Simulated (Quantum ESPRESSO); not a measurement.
# Mo (Im-3m): phonons and their coupling to the electrons, part 2 of 3

Aim: phonons of metallic Mo (Im-3m) and how strongly they couple to the electrons.

Quantum ESPRESSO 7.5; DFT PBE, scalar-relativistic, plane waves, PseudoDojo norm-conserving pseudopotentials.

So far. Step 2 (A first look): No gap opens on this mesh, so smearing is kept; the start stands at 4.5 GPa. Step 4 (Self-consistent run for the response): The cell stands at -0.009 GPa, close enough for phonons. The relaxed cell has a = 3.161 Å (conventional setting).

## Step 7: Phonons on a q mesh

Linear response treats each wavevector in the unit cell, with no supercell; the 4×4×4 mesh fixes the range of the force constants to be had. The change of the potential is kept for the electron-phonon matrix elements.

The input, ph.in:

```
phonons
&inputph
   prefix = 'x'
   outdir = './tmp'
   fildyn = 'x.dyn'
   tr2_ph = 1.0d-18
   alpha_mix(1) = 0.4
   nmix_ph = 8
   ldisp = .true.
   nq1 = 4
   nq2 = 4
   nq3 = 4
   electron_phonon = 'interpolated'
   fildvscf = 'dvscf'
   el_ph_sigma = 0.005
   el_ph_nsigma = 10
/
```

Command:

```console
$ OMP_NUM_THREADS=1 mpirun -n 4 ph.x -nk 4 -in ph.in > ph.out
```

Numbers of over 12 decimals in the logs are rounded to 6 here.

What it wrote:

```text
[banners, grids, parts of the stress and lines that vanish by symmetry left out]
[banner, memory and clock lines left out]
Program PHONON v.7.5

     ./tmp/x.save/

     IMPORTANT: XC functional enforced from input :
     Exchange-correlation= PBE
                           (   1   4   3   4   0   0   0)
     Any further DFT definition will be discarded
     Please, verify this is what you really want

     G-vector sticks info

     Reading collected, re-writing distributed wavefunctions in ./tmp/

     Dynamical matrices for ( 4, 4, 4)  uniform grid of q-points
     (   8 q-points):
       N         xq(1)         xq(2)         xq(3)
       1   0.000000000   0.000000000   0.000000000
       2   0.216506351   0.216506351   0.000000000
[...]
Number and degeneracy of irreps per q-point
       N         xq(1)         xq(2)         xq(3)   N irreps
       1   0.000000000   0.000000000   0.000000000       1
        3
       2   0.216506351   0.216506351   0.000000000       3
     No degeneracy
[...]
No degeneracy
[...]
No degeneracy
[...]
3
[...]
1   2
       7  -0.866025404  -0.216506351  -0.216506351       3
     No degeneracy
       8  -0.866025404  -0.866025404  -0.866025404       1
        3

     Saving dvscf to file. Distribute only q points, not irreducible representations.

     Calculation of q =    0.0000000   0.0000000   0.0000000

     phonons

     bravais-lattice index     =            0
     lattice parameter (alat)  =       5.1739  a.u.
     unit-cell volume          =     106.6209 (a.u.)^3
     number of atoms/cell      =            1
     number of atomic types    =            1
     kinetic-energy cut-off    =      80.0000  Ry
     charge density cut-off    =     320.0000  Ry
     convergence threshold     =      1.0E-18
     beta                      =       0.4000
     number of iterations used =            8
     Exchange-correlation= PBE
                           (   1   4   3   4   0   0   0)

     celldm(1)=    5.17394  celldm(2)=    0.00000  celldm(3)=    0.00000
     celldm(4)=    0.00000  celldm(5)=    0.00000  celldm(6)=    0.00000

     crystal axes: (cart. coord. in units of alat)
               a(1) = ( -0.5774  0.5774  0.5774 )
               a(2) = (  0.5774 -0.5774  0.5774 )
               a(3) = (  0.5774  0.5774 -0.5774 )

     reciprocal axes: (cart. coord. in units 2 pi/alat)
               b(1) = (  0.0000  0.8660  0.8660 )
               b(2) = (  0.8660  0.0000  0.8660 )
               b(3) = (  0.8660  0.8660  0.0000 )

     Atoms inside the unit cell:

     Cartesian axes

     site n.  atom      mass           positions (alat units)
        1  Mo     95.9500   tau(    1) = (    0.00000    0.00000    0.00000  )

     Computing dynamical matrix for
                    q = (   0.0000000   0.0000000   0.0000000 )

     49 Sym.Ops. (with q -> -q+G )

     G cutoff =  216.9867  (  10185 G-vectors)     FFT grid: ( 30, 30, 30)

     number of k points=   145  Marzari-Vanderbilt smearing, width (Ry)=  0.0200

     PseudoPot. # 1 for Mo read from file:
     ./pseudo/Mo.upf
     Pseudo is Norm-conserving + core correction, Zval = 14.0

     Mode symmetry, O_h (m-3m)  point group:

     Atomic displacements:
     There are    1 irreducible representations

     Representation     1      3 modes -  To be done

     Alpha used in Ewald sum =   2.8000

     Representation #   1 modes #   1   2   3

     Self-consistent Calculation
      iter #   1   av.it.:   7.5
      thresh= 1.000E-02 alpha_mix =  0.400 |ddv_scf|^2 =  5.045E-06
      iter #   2   av.it.:  10.7
      thresh= 2.246E-04 alpha_mix =  0.400 |ddv_scf|^2 =  5.203E-07
[...]
End of self-consistent calculation

     Convergence has been achieved

     Number of q in the star =    1
     List of q in the star:
[...]
Diagonalizing the dynamical matrix

     q = (    0.000000000   0.000000000   0.000000000 )

 **************************************************************************
     freq (    1) =       0.024837 [THz] =       0.828468 [cm-1]
     freq (    2) =       0.024837 [THz] =       0.828468 [cm-1]
     freq (    3) =       0.024837 [THz] =       0.828468 [cm-1]
 **************************************************************************

     Mode symmetry, O_h (m-3m)  point group:

     freq (   1-   3) =          0.8  [cm-1]   --> T_1u G_15  G_4- I
     Electron-phonon interaction  ...

     [... narrower broadenings left out ...]
     Gaussian Broadening:   0.020 Ry, ngauss=   0
     DOS =  4.347825 states/spin/Ry/Unit Cell at Ef= 21.108498 eV
     lambda(    1)=  0.0000   gamma=    0.02 GHz
     lambda(    2)=  0.0000   gamma=    0.01 GHz
     lambda(    3)=  0.0000   gamma=    0.01 GHz
     [... wider broadenings left out ...]

     Number of q in the star =    1
     List of q in the star:
[...]
Calculation of q =    0.2165064   0.2165064   0.0000000
     [... set-up and bands at k+q left out ...]

     Mode symmetry, C_2v (mm2)  point group:

     Atomic displacements:
     There are    3 irreducible representations

     Representation     1      1 modes -  To be done

[...]
Message from routine init_vloc:
     Interpolation table for Vloc re-allocated

     Alpha used in Ewald sum =   2.8000

     Representation #   1 mode #   1

     Self-consistent Calculation

[...]
[... iterations left out ...]
[...]
End of self-consistent calculation

     Convergence has been achieved

     Representation #   2 mode #   2

[...]
[... iterations left out ...]
[...]
Convergence has been achieved

[...]
Convergence has been achieved

[...]
Diagonalizing the dynamical matrix

     q = (    0.216506351   0.216506351   0.000000000 )

[...]
freq (    1) =       3.390752 [THz] =     113.103329 [cm-1]
     freq (    2) =       3.953556 [THz] =     131.876427 [cm-1]
     freq (    3) =       5.795828 [THz] =     193.328019 [cm-1]
[...]
Mode symmetry, C_2v (mm2)  point group:

     freq (   1-   1) =        113.1  [cm-1]   --> B_2  D_4  S_4
     freq (   2-   2) =        131.9  [cm-1]   --> B_1  D_3  S_3
     freq (   3-   3) =        193.3  [cm-1]   --> A_1  D_1  S_1
     Electron-phonon interaction  ...

     [... narrower broadenings left out ...]
     Gaussian Broadening:   0.020 Ry, ngauss=   0
     DOS =  4.347825 states/spin/Ry/Unit Cell at Ef= 21.108498 eV
     lambda(    1)=  0.0961   gamma=    4.59 GHz
     lambda(    2)=  0.0808   gamma=    5.24 GHz
     lambda(    3)=  0.1038   gamma=   14.48 GHz
     [... wider broadenings left out ...]

[...]
[... set-up and bands at k+q left out ...]

     Mode symmetry, D_2h (mmm)  point group:

[...]
Convergence has been achieved

[...]
Convergence has been achieved

[...]
Convergence has been achieved

[...]
q = (   -0.433012702  -0.433012702   0.000000000 )

[...]
freq (    1) =       4.345778 [THz] =     144.959564 [cm-1]
     freq (    2) =       5.824967 [THz] =     194.300000 [cm-1]
     freq (    3) =       7.799410 [THz] =     260.160321 [cm-1]
[...]
Mode symmetry, D_2h (mmm)  point group:

     freq (   1-   1) =        145.0  [cm-1]   --> B_1u
     freq (   2-   2) =        194.3  [cm-1]   --> B_2u
     freq (   3-   3) =        260.2  [cm-1]   --> B_3u
[...]
lambda(    1)=  0.7438   gamma=   58.32 GHz
     lambda(    2)=  0.0634   gamma=    8.93 GHz
     lambda(    3)=  0.1150   gamma=   29.04 GHz
[...]
Mode symmetry, C_s (m)     point group:

[...]
Convergence has been achieved

[...]
Convergence has been achieved

[...]
Convergence has been achieved

[...]
q = (    0.433012702   0.216506351   0.216506351 )

[...]
freq (    1) =       5.547176 [THz] =     185.033874 [cm-1]
     freq (    2) =       5.923668 [THz] =     197.592308 [cm-1]
     freq (    3) =       7.012169 [THz] =     233.900770 [cm-1]
[...]
Mode symmetry, C_s (m)     point group:

     freq (   1-   1) =        185.0  [cm-1]   --> A'
     freq (   2-   2) =        197.6  [cm-1]   --> A''
     freq (   3-   3) =        233.9  [cm-1]   --> A'
[...]
lambda(    1)=  0.1095   gamma=   13.99 GHz
     lambda(    2)=  0.0782   gamma=   11.40 GHz
     lambda(    3)=  0.0746   gamma=   15.23 GHz
[...]
Mode symmetry, T_d (-43m)  point group:

[...]
Representation #   1 modes #   1   2   3

[...]
Convergence has been achieved

[...]
q = (    0.433012702   0.433012702   0.433012702 )

[...]
freq (    1) =       6.176535 [THz] =     206.027033 [cm-1]
     freq (    2) =       6.176535 [THz] =     206.027033 [cm-1]
     freq (    3) =       6.176535 [THz] =     206.027033 [cm-1]
[...]
Mode symmetry, T_d (-43m)  point group:

     freq (   1-   3) =        206.0  [cm-1]   --> T_2  G_15 P_4
[...]
lambda(    1)=  0.2056   gamma=   32.56 GHz
     lambda(    2)=  0.2056   gamma=   32.57 GHz
     lambda(    3)=  0.2044   gamma=   32.38 GHz
[...]
Mode symmetry, C_4v (4mm)  point group:

[...]
Convergence has been achieved

     Representation #   2 modes #   2   3

[...]
Convergence has been achieved

[...]
q = (    0.000000000   0.000000000   0.433012702 )

[...]
freq (    1) =       4.370194 [THz] =     145.773986 [cm-1]
     freq (    2) =       4.370194 [THz] =     145.773986 [cm-1]
     freq (    3) =       7.121304 [THz] =     237.541143 [cm-1]
[...]
Mode symmetry, C_4v (4mm)  point group:

     freq (   1-   2) =        145.8  [cm-1]   --> E    G_5 D_5
     freq (   3-   3) =        237.5  [cm-1]   --> A_1  G_1 D_1
[...]
lambda(    1)=  0.2305   gamma=   18.27 GHz
     lambda(    2)=  0.2316   gamma=   18.37 GHz
     lambda(    3)=  0.1583   gamma=   33.34 GHz
[...]
Calculation of q =   -0.8660254  -0.2165064  -0.2165064
     [... set-up and bands at k+q left out ...]

     Mode symmetry, C_2v (mm2)  point group:

     Atomic displacements:
     There are    3 irreducible representations

[...]
Representation     3      1 modes -  To be done

     Alpha used in Ewald sum =   2.8000

[...]
Convergence has been achieved

     Representation #   2 mode #   2

[...]
Convergence has been achieved

     Representation #   3 mode #   3

     Self-consistent Calculation

[...]
[... iterations left out ...]
[...]
End of self-consistent calculation

     Convergence has been achieved

[...]
Diagonalizing the dynamical matrix

     q = (   -0.866025404  -0.216506351  -0.216506351 )

[...]
freq (    1) =       5.162742 [THz] =     172.210547 [cm-1]
     freq (    2) =       6.544757 [THz] =     218.309600 [cm-1]
     freq (    3) =       6.980190 [THz] =     232.834078 [cm-1]
[...]
Mode symmetry, C_2v (mm2)  point group:

     freq (   1-   1) =        172.2  [cm-1]   --> B_1  D_3  S_3
     freq (   2-   2) =        218.3  [cm-1]   --> A_1  D_1  S_1
     freq (   3-   3) =        232.8  [cm-1]   --> B_2  D_4  S_4
     Electron-phonon interaction  ...

     [... narrower broadenings left out ...]
     Gaussian Broadening:   0.020 Ry, ngauss=   0
     DOS =  4.347825 states/spin/Ry/Unit Cell at Ef= 21.108498 eV
     lambda(    1)=  0.4095   gamma=   45.31 GHz
     lambda(    2)=  0.1949   gamma=   34.66 GHz
     lambda(    3)=  0.1656   gamma=   33.49 GHz
     [... wider broadenings left out ...]

[...]
Calculation of q =   -0.8660254  -0.8660254  -0.8660254
     [... set-up and bands at k+q left out ...]

     Mode symmetry, O_h (m-3m)  point group:

     Atomic displacements:
     There are    1 irreducible representations

     Representation     1      3 modes -  To be done

     Message from routine init_vloc:
     Interpolation table for Vloc re-allocated

     Alpha used in Ewald sum =   2.8000

     Representation #   1 modes #   1   2   3

     Self-consistent Calculation

      iter #   1   av.it.:   8.5
      thresh= 1.000E-02 alpha_mix =  0.400 |ddv_scf|^2 =  3.028E-05

      [... iterations left out ...]
      iter #   9   av.it.:  11.5
      thresh= 8.838E-10 alpha_mix =  0.400 |ddv_scf|^2 =  4.323E-19

     End of self-consistent calculation

     Convergence has been achieved

     Number of q in the star =    1
     List of q in the star:
          1  -0.866025404  -0.866025404  -0.866025404

     Diagonalizing the dynamical matrix

     q = (   -0.866025404  -0.866025404  -0.866025404 )

 **************************************************************************
     freq (    1) =       5.426167 [THz] =     180.997449 [cm-1]
     freq (    2) =       5.426167 [THz] =     180.997449 [cm-1]
     freq (    3) =       5.426167 [THz] =     180.997449 [cm-1]
 **************************************************************************

     Mode symmetry, O_h (m-3m)  point group:

     freq (   1-   3) =        181.0  [cm-1]   --> T_1u G_15  G_4-
     Electron-phonon interaction  ...

     [... narrower broadenings left out ...]
     Gaussian Broadening:   0.020 Ry, ngauss=   0
     DOS =  4.347825 states/spin/Ry/Unit Cell at Ef= 21.108498 eV
     lambda(    1)=  0.7608   gamma=   93.00 GHz
     lambda(    2)=  0.7552   gamma=   92.32 GHz
     lambda(    3)=  0.7524   gamma=   91.98 GHz
     [... wider broadenings left out ...]

     Number of q in the star =    1
     List of q in the star:
          1  -0.866025404  -0.866025404  -0.866025404


[key lines of the parts left out:]
the Fermi energy is    21.1041 ev
```

The job ended after 59 min (4 MPI ranks of Arm Neoverse V1, shared host; 3.9 h of CPU time).

Read from the output:

* largest acoustic frequency at the zone centre before the sum rule: 0.83 cm⁻¹
* lowest mode on the q mesh (acoustic ones at the zone centre apart): 113.1 cm⁻¹

Frequencies (cm⁻¹) at each irreducible wavevector; negative means imaginary. Frequencies by wavevector:

| q (fractions) | star | mode 1 | mode 2 | mode 3 |
| --- | --- | --- | --- | --- |
| 0 0 0 | 1 | 0.83 | 0.83 | 0.83 |
| 0 0 0.25 | 12 | 113.1 | 131.9 | 193.3 |
| 0 0 -0.5 | 6 | 145 | 194.3 | 260.2 |
| 0 0.25 0.25 | 24 | 185 | 197.6 | 233.9 |
| 0.25 0.25 0.25 | 2 | 206 | 206 | 206 |
| 0.25 0.25 -0.25 | 6 | 145.8 | 145.8 | 237.5 |
| 0.25 -0.5 -0.5 | 12 | 172.2 | 218.3 | 232.8 |
| -0.5 -0.5 -0.5 | 1 | 181 | 181 | 181 |

Couplings of single modes at a Gaussian broadening of 0.02 Ry, as ph.x prints them; it sets λ to zero for modes under 20 cm⁻¹. Mode couplings:

| q (fractions) | mode | frequency (cm⁻¹) | λ | linewidth γ (GHz) |
| --- | --- | --- | --- | --- |
| 0 0 0.25 | 1 | 113.1 | 0.0961 | 4.59 |
| 0 0 0.25 | 2 | 131.9 | 0.0808 | 5.24 |
| 0 0 0.25 | 3 | 193.3 | 0.1038 | 14.48 |
| 0 0 -0.5 | 1 | 145 | 0.7438 | 58.32 |
| 0 0 -0.5 | 2 | 194.3 | 0.0634 | 8.93 |
| 0 0 -0.5 | 3 | 260.2 | 0.115 | 29.04 |
| 0 0.25 0.25 | 1 | 185 | 0.1095 | 13.99 |
| 0 0.25 0.25 | 2 | 197.6 | 0.0782 | 11.4 |
| 0 0.25 0.25 | 3 | 233.9 | 0.0746 | 15.23 |
| 0.25 0.25 0.25 | 1 | 206 | 0.2056 | 32.56 |
| 0.25 0.25 0.25 | 2 | 206 | 0.2056 | 32.57 |
| 0.25 0.25 0.25 | 3 | 206 | 0.2044 | 32.38 |
| 0.25 0.25 -0.25 | 1 | 145.8 | 0.2305 | 18.27 |
| 0.25 0.25 -0.25 | 2 | 145.8 | 0.2316 | 18.37 |
| 0.25 0.25 -0.25 | 3 | 237.5 | 0.1583 | 33.34 |
| 0.25 -0.5 -0.5 | 1 | 172.2 | 0.4095 | 45.31 |
| 0.25 -0.5 -0.5 | 2 | 218.3 | 0.1949 | 34.66 |
| 0.25 -0.5 -0.5 | 3 | 232.8 | 0.1656 | 33.49 |
| -0.5 -0.5 -0.5 | 1 | 181 | 0.7608 | 93 |
| -0.5 -0.5 -0.5 | 2 | 181 | 0.7552 | 92.32 |
| -0.5 -0.5 -0.5 | 3 | 181 | 0.7524 | 91.98 |

The acoustic modes at Γ come out as far as 0.8 cm⁻¹ from zero, where they should vanish, a small numerical error.

## Step 8: Force constants in real space

The dynamical matrices of the mesh are Fourier-transformed to force constants in real space.

The input, q2r.in:

```
&input
   fildyn = 'x.dyn'
   zasr = 'crystal'
   flfrc = 'x.fc'
   la2F = .true.
/
```

Command:

```console
$ q2r.x < q2r.in > q2r.out
```

What it wrote:

```text
[banners, grids, parts of the stress and lines that vanish by symmetry left out]
[banner, memory and clock lines left out]
Program Q2R v.7.5

  reading grid info from file x.dyn0

  reading force constants from file x.dyn1
  Dielectric Tensor not found
  nqs=            1
 q=   0.00000000  0.00000000  0.00000000
  reading force constants from file x.dyn2
  nqs=           12
 q=   0.21650635  0.21650635 -0.00000000
[...]
reading force constants from file x.dyn7
  nqs=           12
[...]
q=  -0.21650635  0.21650635  0.86602540
  reading force constants from file x.dyn8
  nqs=            1
 q=  -0.86602540 -0.86602540 -0.86602540

      q-space grid ok, #points =   64

      fft-check success (sum of imaginary terms < 10^-12)

   Preparing gamma for a2F

 Broadening =      0.005
      q-space grid ok, #points =   64

      fft-check success (sum of imaginary terms < 10^-12)

 Broadening =      0.010
[...]
Broadening =      0.045
      q-space grid ok, #points =   64

      fft-check success (sum of imaginary terms < 10^-12)

 Broadening =      0.050
      q-space grid ok, #points =   64

      fft-check success (sum of imaginary terms < 10^-12)
```

Run time: 0.47 s. Hardware: 1 thread.

## Step 9: Dispersion

From the force constants any wavevector is cheap; points of the mesh come back as solved, but for the sum rule and, in polar crystals, the LO-TO term at Γ; the rest is interpolation.

The input, matdyn.in:

```
&input
   asr = 'crystal'
   flfrc = 'x.fc'
   flfrq = 'x.freq'
   flvec = 'x.modes'
   q_in_band_form = .true.
   q_in_cryst_coord = .true.
/
8
  0.0000000   0.0000000   0.0000000  12  ! GAMMA
  0.5000000  -0.5000000   0.5000000  12  ! H
  0.0000000   0.0000000   0.5000000  12  ! N
  0.0000000   0.0000000   0.0000000  12  ! GAMMA
  0.2500000   0.2500000   0.2500000  12  ! P
  0.5000000  -0.5000000   0.5000000   1  ! H
  0.2500000   0.2500000   0.2500000  12  ! P
  0.0000000   0.0000000   0.5000000   1  ! N
```

Command:

```console
$ matdyn.x -in matdyn.in > matdyn.out
```

What it wrote:

```text
[banner, memory and clock lines left out]
Program MATDYN v.7.5

 mass for atomic type   1 not given; uses mass from file x.fc
 Norm of the difference between old and new effective charges:    0.000000

 Norm of the difference between old and new force-constants:   1.0782e-06

     Message from routine matdyn:
     Z* not found in file x.fc, TO-LO splitting at q=0 will be absent!
     Message from routine matdyn:
     Z* not found in file x.fc, TO-LO splitting at q=0 will be absent!

Note: The following floating-point exceptions are signalling: IEEE_UNDERFLOW_FLAG
```

Run time: 0.46 s. Hardware: 1 thread.

Read from the output:

```
lowest frequency on the path      : 0 cm⁻¹
mean frequency                    : 188.7 cm⁻¹
Debye temperature (second moment) : 359 K
logarithmic mean frequency        : 183.1 cm⁻¹
```

Matdyn.x, sum rule crystal. Phonon branches along the path, in cm⁻¹:

```csv
point,branch 1,branch 2,branch 3
Γ,0,0,0
halfway,146,146,238
H,181,181,181
halfway,172,218,233
N,145,194,260
halfway,113,132,193
Γ,0,0,0
halfway,162,162,199
P,206,206,206
halfway,208,223,223
H,181,181,181
jump to P,206,206,206
halfway,187,201,237
N,145,194,260
```

The phonon branches as a text plot (rows in cm⁻¹):

```
    255 |                  ****                                **
    244 |       **        *    *                              *
    233 |      *  *      *      *                            *
    222 |               **                         ***      *
    211 |     *    *    * **                **** ** ****   *
    201 |              *    *              * *******   **  *****
    190 |    *      * *      **  *                       *   *  *
    179 |         *******      *          * *             *   *
    168 |        *       *      * *
    157 |       *         **             * *                   *
    146 |   *  *            ***                                 *
    136 |                      *** *      *
    125 |     *                         *
    114 |    *                   **      *
    103 |  *                      *
     92 |                          *   *
     81 |   *                      *    *
     70 |                           *
     60 |  *                           *
     49 | *                         *
     38 |                           **
     27 | *                          *
     16 |
      5 |*                            *
         Γ           H       N        Γ         P        H|P    N
```

Lowest modes at the softest wavevector of the mesh; phase exp(i q.(R + tau)). Modes at q = (0.000, 0.250, 0.000):

```
mode  frequency (cm⁻¹)
   1             113.1
   2             131.9
   3             193.3
```

Displacements in mode 1 (113.1 cm⁻¹), the largest set to 1, in the home cell:
```
Mo1 0.00 1.00 0.00
```

Displacements in mode 3 (193.3 cm⁻¹), the largest set to 1, in the home cell:
```
Mo1 1.00 0.00 1.00
```

Force constants by pair (phonopy on the run's constants); pairs near half the supercell's span include their periodic images. Pair force constants, by row:

```csv
atom,neighbour,distance (Å),third of the trace (eV/Å²),along the pair's line (eV/Å²)
Mo1,itself,0,13.17,–
Mo1,Mo,2.738,-0.8859,-1.952
Mo1,Mo,3.161,-0.8068,-2.722
Mo1,Mo,4.471,-0.1797,-0.3107
Mo1,Mo,5.243,0.0545,0.1301
Mo1,Mo,5.476,0.0161,-0.3653
Mo1,Mo,6.323,-0.2114,-0.4571
Mo1,Mo,7.069,0.0296,0.0399
```

Harmonic mean-square displacement, third of the trace. Mean-square displacements:

```
T (K)  Mo1 U_eq (Å²)
    0          0.001
  100        0.00129
  300        0.00288
  600        0.00554
```

Mode patterns, pair constants, displacements and means over the zone were worked out by phonopy from the force constants of q2r.x.

All branches are real along the path.

[end of part 2 of 3]

[Host names and launcher messages were left out of these logs when they were recorded.]

[Logs are printed without paths, hosts, clocks, repeated set-up lines and the standing remarks that a program may print on its own settings, such as how far it seeks lower states.]

[Hosts, paths, dates, database ids (printed as entryN), source tags and the programs' standing remarks are cut or masked in the printed files.]
